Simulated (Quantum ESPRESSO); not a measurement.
# 2H-WTe2, 1 layer, stepped through biaxial strain, part 3 of 7

Wanted: a table for 2H-WTe2, 1 layer against biaxial strain, and what can be fitted to it.

Quantum ESPRESSO 7.5; plane-wave DFT, PBE, GBRV ultrasoft pseudopotentials.

So far. Step 2 (Relaxing cell and ions of the reference):  The last row is no step: it is a fresh SCF in the final cell with a new plane-wave basis, -1 meV from the row before. Step 3 (Relaxation with pw.x, -4 %): The relaxation lowers the energy by 19 meV an atom.

### 5. Electrostatic potential, -4 %

plot_num = 11 writes the bare and Hartree potential, from which vacuum levels or, in a crystal, the mean potential are read.

Contents of m0.pot.in:

```
&inputpp
  prefix = 'm0.scf'
  outdir = './out'
  filplot = 'm0.pot.dat'
  plot_num = 11
/
```

On the command line:

```bash
OMP_NUM_THREADS=1 mpirun -n 4 pp.x -in m0.pot.in > m0.pot.out
```

The log of the run:

```text
[banner, memory and clock lines left out]
Program POST-PROC v.7.5 starts

          URL

     ./out/m0.scf.save/

     IMPORTANT: XC functional enforced from input :
     Exchange-correlation= PBE
                           (   1   4   3   4   0   0   0)
     Any further DFT definition will be discarded
     Please, verify this is what you really want

     negative rho (up, down):  6.923E-02 0.000E+00

     Calling punch_plot, plot_num =  11
     Writing data to file  m0.pot.dat
     Message from routine chdens:
     namelist plot not found or invalid, exiting
```

Wall time 1.1 s (4 MPI ranks of Arm Neoverse V1, shared host); peak memory 0.13 GiB.

Numbers from this step:

* slope of the potential above: 2.01e-4 eV/Å
* upper vacuum line continued to the top atoms, over the valence top: 4.499 eV
* slope of the potential below: -1.72e-4 eV/Å
* lower vacuum line continued to the bottom atoms, over the valence top: 4.499 eV
* vacuum level at the upper face over the valence top of the mesh: 4.500 eV
* vacuum level at the lower face over the valence top of the mesh: 4.500 eV

Electrostatic potential energy of an electron; zero at the highest filled level of the SCF mesh. Potential energy, planar mean against z:

z (Å), potential energy, planar mean (eV) and a bar from the least value:
```
        0        4.5 ################
        1        4.5 ################
        2        4.5 ################
        3        4.5 ################
        4        4.5 ################
        5        4.5 ################
        6        3.7 ###############
        7        6.4 ##################
        8       14.4 #############################
        9       -7.3 
       10       -7.2 
       11       15.0 ##############################
       12        5.9 ##################
       13        3.8 ###############
       14        4.5 ################
       15        4.5 ################
       16        4.5 ################
       17        4.5 ################
       18        4.5 ################
```

### 6. Band structure, -4 %

Bands along a path place the edges.

Contents of m0.bands.in:

```
&control
  prefix = 'm0.bands'
  outdir = './out'
  pseudo_dir = './pseudo'
  calculation = 'bands'
/
&system
  ibrav = 0
  nat = 3
  ntyp = 2
  ecutwfc = 40
  ecutrho = 200
  occupations = 'smearing'
  smearing = 'fd'
  degauss = 0.002
  nbnd = 19
/
&electrons
  conv_thr = 1e-07
  mixing_beta = 0.4
  electron_maxstep = 120
  mixing_mode = 'plain'
/
ATOMIC_SPECIES
  Te  127.6000  te_pbe_v1.uspp.F.UPF
  W   183.8400  w_pbe_v1.2.uspp.F.UPF
CELL_PARAMETERS angstrom
  3.42456672000000 0.00000000000000 0.00000000000000
  -1.71228336000000 2.96576177664000 0.00000000000000
  0.00000000000000 0.00000000000000 18.98363184400000
ATOMIC_POSITIONS crystal
  Te  0.333333333300 0.666666666700 0.400984918100
  W   0.000000000000 0.000000000000 0.500000000000
  Te  0.333333333300 0.666666666700 0.599015081900
K_POINTS crystal_b
4
  0.0000000000 0.0000000000 0.0000000000 12
  0.5000000000 0.0000000000 0.0000000000 12
  0.3333333333 0.3333333333 0.0000000000 12
  0.0000000000 0.0000000000 0.0000000000 1
```

On the command line:

```bash
cp -r out/m0.scf.save out/m0.bands.save
cp out/m0.scf.xml out/m0.bands.xml
OMP_NUM_THREADS=1 mpirun -n 4 pw.x -nk 4 -in m0.bands.in > m0.bands.out
```

The log of the run:

```text
[banner, memory and clock lines left out]
Program PWSCF v.7.5 starts

          URL

     Atomic positions and unit cell read from directory:
     ./out/m0.bands.save/

     Message from routine setup:
     using ibrav=0 with symmetry is DISCOURAGED, use correct ibrav instead

     G-vector sticks info

     bravais-lattice index     =            0
     lattice parameter (alat)  =       6.4715  a.u.
     unit-cell volume          =    1301.1213 (a.u.)^3
     number of atoms/cell      =            3
     number of atomic types    =            2
     number of electrons       =        26.00
     number of Kohn-Sham states=           19
     kinetic-energy cutoff     =      40.0000  Ry
     charge density cutoff     =     200.0000  Ry
     Exchange-correlation= SLA  PW   PBE  PBE
                           (   1   4   3   4   0   0   0)

     celldm(1)=   6.471493  celldm(2)=   0.000000  celldm(3)=   0.000000
     celldm(4)=   0.000000  celldm(5)=   0.000000  celldm(6)=   0.000000

     crystal axes: (cart. coord. in units of alat)
               a(1) = (   1.000000   0.000000   0.000000 )
               a(2) = (  -0.500000   0.866025   0.000000 )
               a(3) = (   0.000000   0.000000   5.543367 )

     reciprocal axes: (cart. coord. in units 2 pi/alat)
               b(1) = (  1.000000  0.577350 -0.000000 )
               b(2) = (  0.000000  1.154701  0.000000 )
               b(3) = (  0.000000 -0.000000  0.180396 )

     PseudoPot. # 1 for Te read from file:
     ./pseudo/te_pbe_v1.uspp.F.UPF
     Pseudo is Ultrasoft + core correction, Zval =  6.0
     Generated by new atomic code, or converted to UPF format
     Using radial grid of  891 points,  5 beta functions with:
                l(1) =   0
                l(2) =   0
                l(3) =   1
                l(4) =   1
                l(5) =   2
     Q(r) pseudized with  6 coefficients,  rinner =    1.800   1.800   1.800
                                                       1.800   1.800

     PseudoPot. # 2 for W  read from file:
     ./pseudo/w_pbe_v1.2.uspp.F.UPF
     Pseudo is Ultrasoft + core correction, Zval = 14.0
     Generated by new atomic code, or converted to UPF format
     Using radial grid of  923 points,  8 beta functions with:
                l(1) =   0
                l(2) =   0
                l(3) =   0
                l(4) =   1
                l(5) =   1
                l(6) =   2
                l(7) =   2
                l(8) =   3
     Q(r) pseudized with  6 coefficients,  rinner =    1.350   1.350   1.350
                                                       1.350   1.350   1.350
                                                       1.350

     atomic species   valence    mass     pseudopotential
     Te                6.00   127.60000     Te( 1.00)
     W                14.00   183.84000     W ( 1.00)

     12 Sym. Ops. (no inversion) found

   Cartesian axes

     site n.     atom                  positions (alat units)
         1        Te     tau(   1) = (  -0.0000000   0.5773503   2.2228068  )
         2        W      tau(   2) = (   0.0000000   0.0000000   2.7716837  )
         3        Te     tau(   3) = (  -0.0000000   0.5773503   3.3205607  )

     number of k points=    37  Fermi-Dirac smearing, width (Ry)=  0.0020
                       cart. coord. in units 2pi/alat
        k(    1) = (   0.0000000   0.0000000   0.0000000), wk =   0.0540541
        k(    2) = (   0.0416667   0.0240563   0.0000000), wk =   0.0540541
        k(    3) = (   0.0833333   0.0481125   0.0000000), wk =   0.0540541
        k(    4) = (   0.1250000   0.0721688   0.0000000), wk =   0.0540541
        k(    5) = (   0.1666667   0.0962250   0.0000000), wk =   0.0540541
        k(    6) = (   0.2083333   0.1202813   0.0000000), wk =   0.0540541
        k(    7) = (   0.2500000   0.1443376   0.0000000), wk =   0.0540541
        k(    8) = (   0.2916667   0.1683938   0.0000000), wk =   0.0540541
        k(    9) = (   0.3333333   0.1924501   0.0000000), wk =   0.0540541
        k(   10) = (   0.3750000   0.2165064   0.0000000), wk =   0.0540541
        k(   11) = (   0.4166667   0.2405626   0.0000000), wk =   0.0540541
        k(   12) = (   0.4583333   0.2646189   0.0000000), wk =   0.0540541
        k(   13) = (   0.5000000   0.2886751   0.0000000), wk =   0.0540541
        k(   14) = (   0.4861111   0.3127314   0.0000000), wk =   0.0540541
        k(   15) = (   0.4722222   0.3367877   0.0000000), wk =   0.0540541
        k(   16) = (   0.4583333   0.3608439   0.0000000), wk =   0.0540541
        k(   17) = (   0.4444444   0.3849002   0.0000000), wk =   0.0540541
        k(   18) = (   0.4305556   0.4089564   0.0000000), wk =   0.0540541
        k(   19) = (   0.4166667   0.4330127   0.0000000), wk =   0.0540541
        k(   20) = (   0.4027778   0.4570690   0.0000000), wk =   0.0540541
        k(   21) = (   0.3888889   0.4811252   0.0000000), wk =   0.0540541
        k(   22) = (   0.3750000   0.5051815   0.0000000), wk =   0.0540541
        k(   23) = (   0.3611111   0.5292377   0.0000000), wk =   0.0540541
        k(   24) = (   0.3472222   0.5532940   0.0000000), wk =   0.0540541
        k(   25) = (   0.3333333   0.5773503   0.0000000), wk =   0.0540541
        k(   26) = (   0.3055556   0.5292377   0.0000000), wk =   0.0540541
        k(   27) = (   0.2777778   0.4811252   0.0000000), wk =   0.0540541
        k(   28) = (   0.2500000   0.4330127   0.0000000), wk =   0.0540541
        k(   29) = (   0.2222222   0.3849002   0.0000000), wk =   0.0540541
        k(   30) = (   0.1944444   0.3367877   0.0000000), wk =   0.0540541
        k(   31) = (   0.1666667   0.2886751   0.0000000), wk =   0.0540541
        k(   32) = (   0.1388889   0.2405626   0.0000000), wk =   0.0540541
        k(   33) = (   0.1111111   0.1924501   0.0000000), wk =   0.0540541
        k(   34) = (   0.0833333   0.1443376   0.0000000), wk =   0.0540541
        k(   35) = (   0.0555556   0.0962250   0.0000000), wk =   0.0540541
        k(   36) = (   0.0277778   0.0481125   0.0000000), wk =   0.0540541
        k(   37) = (   0.0000000   0.0000000   0.0000000), wk =   0.0540541

     Dense  grid:    62303 G-vectors     FFT dimensions: (  30,  30, 162)

     Smooth grid:    44371 G-vectors     FFT dimensions: (  27,  27, 150)

     The potential is recalculated from file :
     ./out/m0.bands.save/charge-density

     negative rho (up, down):  6.923E-02 0.000E+00
     Starting wfcs are   21 randomized atomic wfcs

     Band Structure Calculation
     Davidson diagonalization with overlap

     ethr =  3.85E-10,  avg # of iterations = 41.4

     End of band structure calculation

          k = 0.0000 0.0000 0.0000 (  5605 PWs)   bands (ev):

[...]
4.9589   5.2720   5.6404

          k = 0.1667 0.0962 0.0000 (  5587 PWs)   bands (ev):

   -72.6158 -36.8861 -36.7729 -36.7453 -11.6439 -10.7357  -4.1631  -1.5330
    -1.2590   0.1610   0.1757   0.2144   0.4050   3.2306   3.7909   4.2143
     5.0635   5.4494   5.8593

          k = 0.2083 0.1203 0.0000 (  5581 PWs)   bands (ev):

   -72.6151 -36.8828 -36.7903 -36.7494 -11.4044 -10.5680  -3.9049  -1.7538
    -1.7414  -0.0908  -0.0491   0.3406   0.3426   2.8902   3.7200   3.9595
     5.1527   5.6655   6.1303

          k = 0.2500 0.1443 0.0000 (  5595 PWs)   bands (ev):

   -72.6144 -36.8795 -36.8089 -36.7541 -11.1234 -10.3730  -3.6311  -2.2830
    -2.0421  -0.3749  -0.2689   0.2263   0.5328   2.7178   3.7395   3.7743
     5.2179   5.9054   6.4429

          k = 0.2917 0.1684 0.0000 (  5573 PWs)   bands (ev):

   -72.6137 -36.8758 -36.8273 -36.7585 -10.8103 -10.1585  -3.4341  -2.7521
    -2.4314  -0.5848  -0.4709   0.0936   0.7202   2.6985   3.5736   3.9148
     5.2585   6.1246   6.7712

          k = 0.3333 0.1925 0.0000 (  5553 PWs)   bands (ev):

   -72.6130 -36.8723 -36.8443 -36.7627 -10.4792  -9.9364  -3.6548  -2.8643
    -2.8210  -0.7179  -0.6461   0.0024   0.8836   2.7834   3.4729   4.1018
     5.2789   6.1242   6.8134

          k = 0.3750 0.2165 0.0000 (  5550 PWs)   bands (ev):

   -72.6125 -36.8696 -36.8589 -36.7662 -10.1518  -9.7233  -4.1277  -3.2804
    -2.6515  -0.7960  -0.7882  -0.0057   1.0081   2.9237   3.4363   4.2976
     5.2855   5.6991   6.9517

          k = 0.4167 0.2406 0.0000 (  5550 PWs)   bands (ev):

   -72.6120 -36.8701 -36.8675 -36.7689  -9.8612  -9.5416  -4.5601  -3.6251
    -2.5119  -0.8925  -0.8390   0.0673   1.0892   3.0816   3.4462   4.4659
     5.1700   5.2850   6.9115

          k = 0.4583 0.2646 0.0000 (  5536 PWs)   bands (ev):

   -72.6117 -36.8771 -36.8661 -36.7706  -9.6533  -9.4170  -4.8611  -3.8537
    -2.4350  -0.9562  -0.8601   0.1665   1.1321   3.2229   3.4721   4.5769
     4.7471   5.2825   6.8750

          k = 0.5000 0.2887 0.0000 (  5522 PWs)   bands (ev):

   -72.6116 -36.8793 -36.8656 -36.7711  -9.5765  -9.3724  -4.9699  -3.9340
    -2.4117  -0.9776  -0.8663   0.2125   1.1451   3.2872   3.4847   4.5775
     4.6152   5.2813   6.8730

          k = 0.4861 0.3127 0.0000 (  5520 PWs)   bands (ev):

   -72.6116 -36.8789 -36.8655 -36.7718  -9.5710  -9.3681  -4.9597  -3.9296
    -2.4068  -1.0132  -0.8534   0.1664   1.1230   3.2987   3.4992   4.5865
     4.6380   5.1606   7.0191

          k = 0.4722 0.3368 0.0000 (  5520 PWs)   bands (ev):

   -72.6116 -36.8780 -36.8654 -36.7738  -9.5545  -9.3557  -4.9292  -3.9167
    -2.3927  -1.0987  -0.8340   0.0256   1.0746   3.3152   3.5497   4.6119
     4.6966   4.8948   7.3571

          k = 0.4583 0.3608 0.0000 (  5522 PWs)   bands (ev):

   -72.6116 -36.8764 -36.8650 -36.7770  -9.5277  -9.3354  -4.8788  -3.8960
    -2.3709  -1.2175  -0.8195  -0.2060   1.0316   3.3155   3.6337   4.5421
     4.6510   4.8377   7.7077

          k = 0.4444 0.3849 0.0000 (  5542 PWs)   bands (ev):

   -72.6115 -36.8743 -36.8648 -36.7818  -9.4914  -9.3081  -4.8091  -3.8687
    -2.3441  -1.3612  -0.8103  -0.5071   1.0100   3.2995   3.7306   4.2306
     4.7025   4.9748   7.8934

          k = 0.4306 0.4090 0.0000 (  5536 PWs)   bands (ev):

   -72.6114 -36.8715 -36.8642 -36.7872  -9.4472  -9.2749  -4.7211  -3.8366
    -2.3173  -1.5210  -0.8472  -0.8056   1.0113   3.2706   3.8247   3.9388
     4.7667   5.1409   7.9765

          k = 0.4167 0.4330 0.0000 (  5536 PWs)   bands (ev):

   -72.6113 -36.8680 -36.8638 -36.7934  -9.3968  -9.2375  -4.6161  -3.8024
    -2.2996  -1.6868  -1.1949  -0.8052   1.0331   3.2281   3.6807   3.9110
     4.8444   5.3219   7.9608

          k = 0.4028 0.4571 0.0000 (  5540 PWs)   bands (ev):

   -72.6112 -36.8641 -36.8632 -36.8004  -9.3428  -9.1978  -4.4963  -3.7693
    -2.3110  -1.8475  -1.5136  -0.8093   1.0726   3.1711   3.4622   3.9914
     4.9336   5.5068   7.6321

          k = 0.3889 0.4811 0.0000 (  5540 PWs)   bands (ev):

   -72.6112 -36.8629 -36.8597 -36.8076  -9.2882  -9.1582  -4.3651  -3.7413
    -2.3937  -1.9924  -1.7478  -0.8175   1.1266   3.1006   3.2857   4.0705
     5.0287   5.6847   7.2793

          k = 0.3750 0.5052 0.0000 (  5540 PWs)   bands (ev):

   -72.6111 -36.8625 -36.8549 -36.8149  -9.2370  -9.1216  -4.2286  -3.7220
    -2.5733  -2.1112  -1.8585  -0.8287   1.1898   3.0222   3.1522   4.1503
     5.1193   5.8440   6.9540

          k = 0.3611 0.5292 0.0000 (  5540 PWs)   bands (ev):

   -72.6110 -36.8623 -36.8500 -36.8217  -9.1937  -9.0912  -4.0986  -3.7132
    -2.7878  -2.1964  -1.8898  -0.8410   1.2528   2.9469   3.0605   4.2278
     5.1903   5.9720   6.6884

          k = 0.3472 0.5533 0.0000 (  5538 PWs)   bands (ev):

   -72.6110 -36.8620 -36.8455 -36.8276  -9.1635  -9.0705  -3.9983  -3.7130
    -2.9572  -2.2450  -1.8937  -0.8513   1.3017   2.8906   3.0084   4.2916
     5.2259   6.0561   6.5158

          k = 0.3333 0.5774 0.0000 (  5538 PWs)   bands (ev):

   -72.6110 -36.8620 -36.8432 -36.8303  -9.1522  -9.0628  -3.9605  -3.7149
    -3.0213  -2.2599  -1.8925  -0.8557   1.3209   2.8693   2.9920   4.3195
     5.2299   6.0855   6.4585

          k = 0.3056 0.5292 0.0000 (  5538 PWs)   bands (ev):

   -72.6110 -36.8623 -36.8488 -36.8226  -9.2070  -9.0985  -4.0440  -3.6867
    -2.8186  -2.2175  -1.9068  -0.8292   1.2432   2.9430   3.0470   4.1830
     5.3092   5.9728   6.6324

          k = 0.2778 0.4811 0.0000 (  5534 PWs)   bands (ev):

   -72.6113 -36.8634 -36.8535 -36.8105  -9.3845  -9.2123  -4.0773  -3.5588
    -2.4412  -2.1311  -1.9437  -0.7323   1.0793   3.0159   3.1803   3.9279
     5.6002   5.6998   7.0264

          k = 0.2500 0.4330 0.0000 (  5529 PWs)   bands (ev):

   -72.6116 -36.8654 -36.8529 -36.7981  -9.6756  -9.3990  -3.9348  -3.2991
    -2.3037  -2.0339  -1.7609  -0.5602   0.9517   2.8605   3.3386   3.7902
     5.3923   6.0608   7.4815

          k = 0.2222 0.3849 0.0000 (  5541 PWs)   bands (ev):

   -72.6122 -36.8684 -36.8469 -36.7862 -10.0417  -9.6380  -3.6319  -2.9168
    -2.5183  -1.9209  -1.2993  -0.3378   0.9130   2.5875   3.4642   3.6785
     5.1543   6.6426   7.2398

          k = 0.1944 0.3368 0.0000 (  5573 PWs)   bands (ev):

   -72.6129 -36.8718 -36.8357 -36.7753 -10.4382  -9.9027  -3.2580  -2.7907
    -2.4601  -1.7567  -0.8186  -0.1028   0.9090   2.4131   3.5157   3.5291
     5.0427   6.7471   7.2430

          k = 0.1667 0.2887 0.0000 (  5579 PWs)   bands (ev):

   -72.6137 -36.8758 -36.8200 -36.7652 -10.8291 -10.1689  -3.3228  -2.5853
    -2.0462  -1.4516  -0.3858   0.1120   0.8242   2.4671   3.4294   3.5127
     5.0367   6.3174   6.8442

          k = 0.1389 0.2406 0.0000 (  5587 PWs)   bands (ev):

   -72.6146 -36.8801 -36.8014 -36.7565 -11.1889 -10.4175  -3.6684  -2.0585
    -1.7789  -0.9485  -0.0536   0.2889   0.6472   2.7135   3.5075   3.5267
     5.0592   5.9386   6.4248

          k = 0.1111 0.1925 0.0000 (  5595 PWs)   bands (ev):

   -72.6154 -36.8841 -36.7820 -36.7495 -11.5006 -10.6351  -4.0021  -1.5902
    -1.5120  -0.3840   0.1046   0.4274   0.4833   3.0601   3.6275   3.8142
     5.0467   5.6201   6.0560

          k = 0.0833 0.1443 0.0000 (  5611 PWs)   bands (ev):

   -72.6161 -36.8880 -36.7640 -36.7439 -11.7529 -10.8122  -4.2842  -1.4383
    -1.0048   0.0465   0.1144   0.4287   0.5388   3.5197   3.8596   4.2312
     4.9806   5.3670   5.7510

          k = 0.0556 0.0962 0.0000 (  5595 PWs)   bands (ev):

   -72.6167 -36.8906 -36.7492 -36.7399 -11.9381 -10.9426  -4.4966  -1.3234
    -0.5855  -0.0796   0.4083   0.4727   0.6326   4.0726   4.2150   4.6107
     4.8805   5.1814   5.5262

          k = 0.0278 0.0481 0.0000 (  5619 PWs)   bands (ev):

   -72.6171 -36.8923 -36.7402 -36.7376 -12.0511 -11.0222  -4.6282  -1.2523
    -0.3040  -0.1713   0.3851   0.6710   0.7034   4.5835   4.6062   4.7891
     4.8614   5.0577   5.3902

          k = 0.0000 0.0000 0.0000 (  5605 PWs)   bands (ev):

   -72.6172 -36.8928 -36.7368 -36.7368 -12.0890 -11.0490  -4.6727  -1.2283
    -0.2035  -0.2035   0.3744   0.7315   0.7315   4.7520   4.7520   4.9249
     4.9467   4.9467   5.3434

     XML data file, pseudopotentials, collected wavefunctions

                                        0.00s GPU  (     470 calls)
```

The job ended after 18 s (4 MPI ranks; peak memory 0.32 GiB; 72 s of CPU time).

This step gave:

```
conduction bottom, on the run's zero : 2.413 eV
gap by band count                    : 1.092 eV
```

Band numbers count within the set of bands kept for display. The electronic bands at the labelled points (eV, zero at the highest filled level of the SCF mesh; v1 is the highest filled band, c1 the lowest empty one):

| point | v4 | v3 | v2 | v1 | c1 | c2 | c3 | c4 |
| --- | --- | --- | --- | --- | --- | --- | --- | --- |
| Γ | -1.52 | -0.95 | -0.59 | -0.59 | 3.43 | 3.43 | 3.60 | 3.63 |
| halfway | -1.70 | -1.59 | -1.09 | -0.79 | 1.40 | 2.42 | 2.45 | 3.90 |
| M | -2.30 | -2.19 | -1.11 | -0.18 | 1.97 | 2.16 | 3.26 | 3.29 |
| halfway | -3.01 | -2.52 | -2.13 | -0.29 | 1.91 | 2.36 | 2.59 | 3.52 |
| K | -3.58 | -3.21 | -2.18 | 0.00 | 1.55 | 1.67 | 3.00 | 3.91 |
| halfway | -2.77 | -1.71 | -1.21 | -0.50 | 1.15 | 2.11 | 2.19 | 3.72 |
| Γ | -1.52 | -0.95 | -0.59 | -0.59 | 3.43 | 3.43 | 3.60 | 3.63 |

Along this path the valence top lies at K and the conduction bottom between K and Γ.

(Part 3 of 7 ends here.)

[Logs are printed without paths, hosts, clocks, repeated set-up lines and the standing remarks that a program may print on its own settings, such as how far it seeks lower states.]

[Hosts, paths, dates, database ids (printed as entryN), source tags and the programs' standing remarks are cut or masked in the printed files.]

[Maps of the electrostatic potential energy from the unnamed code leave out the sawtooth potential of an applied field or a dipole correction, so their vacuum need not be flat; planar profiles and work functions include it.]
